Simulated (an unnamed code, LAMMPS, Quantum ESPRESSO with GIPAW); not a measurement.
# Al2B8Ca2Li4O19: predicting 43Ca and 7Li parameters site by site

The model is an aluminoborate glass of 35 atoms, Al2B8Ca2Li4O19, relaxed by DFT.

```tsv
atom	surroundings	mean bond (Å)
Ca11	Ca[5]	2.313
Ca12	Ca[7]	2.442
Li13	Li[4]	2.096
Li14	Li[5]	2.148
Li15	Li[4]	1.992
Li16	Li[4]	2.000
```

Q: Estimate the NMR parameters of these atoms (PBE; GIPAW shieldings, PAW field gradients).

Shifts follow from reference lines fitted to measured solids with this functional and these files. 7Li: δ = (88.01 − σ), zero at aqueous Li+, fitted to 7 measured sites in Li2CO3, Li2O, Li2S, Li2Si2O5, Li3PO4, LiF and SrLi2SiO4, with a scatter of 0.55 ppm (standard error over the points kept). Those crystals were relaxed in atoms and cell by the unnamed code on the PAW set used for this model (soft_2). The σ that goes into the line is σ_iso plus the shape term of a spherical sample, 7.7 ppm here. No line is used for 43Ca: fewer than four measured compounds were at hand.

σ_iso is given with the printed shape term taken off. C_Q is for 43Ca and 7Li.

```tsv
atom	σ_iso (ppm)	span (ppm)	δ_iso (ppm)	C_Q (MHz)	η_Q
Ca11	1063	106	-	-5.81	0.26
Ca12	1072	76	-	-3.67	0.96
Li13	80.12	14.5	0.17	0.296	0.87
Li14	80.83	6.4	-0.53	0.155	0.85
Li15	80.03	13.6	0.26	-0.276	0.94
Li16	80.13	6.9	0.17	-0.137	0.79
```

The shares of structural units belong to this one small cell, cooled at 20 K/ps, and are not those of a real glass; strain and the lack of motion tend to raise C_Q of tetrahedral and modifier sites. The cell's shape was held, which leaves principal stresses that differ by up to 7.8 GPa. The response used a single k-point, (¼, ¼, ¼). In tests on three oxide cells of about 25 atoms that left errors of 1 to 3.5 ppm on Si and Al, under 1 ppm on B, Li and H and 5 to 12 ppm on O (r.m.s., against a shifted 2×2×2 mesh); other nuclei were not tested. Spans missed by up to 10 ppm on Si and Al and by tens of ppm on O, so none are given for anions.

Wall times in the study that this comes from, which may hold more runs than are used here (Li4Ca2Al2B8O19, 35 atoms), on shared hosts:

| program | run | level | k-mesh | cutoff | hardware | wall time |
| --- | --- | --- | --- | --- | --- | --- |
| unnamed code | cell relaxation | PBE | 1×1×1 | 420 eV | 4 threads of Arm Neoverse V1 | 29 s |
| unnamed code | SCF and fields at the nuclei | PBE | 2×2×2 | 420 eV | 2 threads of Intel Xeon at 2.30GHz | 13 s |

Each time is that of one step. Some steps read the files of earlier runs, which need not all be listed here.

[Logs are printed without paths, hosts, clocks, repeated set-up lines and the standing remarks that a program may print on its own settings, such as how far it seeks lower states.]

[Hosts, paths, dates, database ids (printed as entryN), source tags and the programs' standing remarks are cut or masked in the printed files.]

[Where a shifted k mesh is named, it is that of the shielding runs; field gradients and relaxations by the unnamed code can have run on the unshifted mesh.]

[This study's Quantum ESPRESSO runs used a patched development version (8.0dev).]
